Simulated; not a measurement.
Entries from a set of simulations; values are calculated unless marked as measured.

```
! title: ZrGe (model cell, started as layered BN type): the cell at rest
! method: DFT PBE, scalar-relativistic, plane waves, PAW
! program: unnamed code
! settings of one run: cutoff 420 eV, 12×12×6 k-mesh, Methfessel-Paxton occupations, smearing width 0.15 eV
! cost: 3 runs, 51 s in all on 4 threads of Arm Neoverse V2, shared host (the runs of this entry)
! notes: The structure was built from a prototype and need not be the compound’s stable phase. The starting cell was built on a prototype and not taken from a measurement, so the phase need not exist.
! space group after relaxation (within 0.01 Å): P6_3/mmc
! lattice constant a: 4.678 Å
! lattice constant b: 4.678 Å
! lattice constant c: 5.382 Å
! volume per atom: 25.5 Å³
CELL_PARAMETERS angstrom
4.67767 0.00000 0.00000
-2.33884 4.05098 0.00000
0.00000 0.00000 5.38158
ATOMIC_POSITIONS crystal
Zr 0.33333 0.66667 0.25000
Zr 0.66667 0.33333 0.75000
Ge 0.66667 0.33333 0.25000
Ge 0.33333 0.66667 0.75000
```

[Logs are printed without paths, hosts, clocks, repeated set-up lines and the standing remarks that a program may print on its own settings, such as how far it seeks lower states.]

[Hosts, paths, dates, database ids (printed as entryN), source tags and the programs' standing remarks are cut or masked in the printed files.]
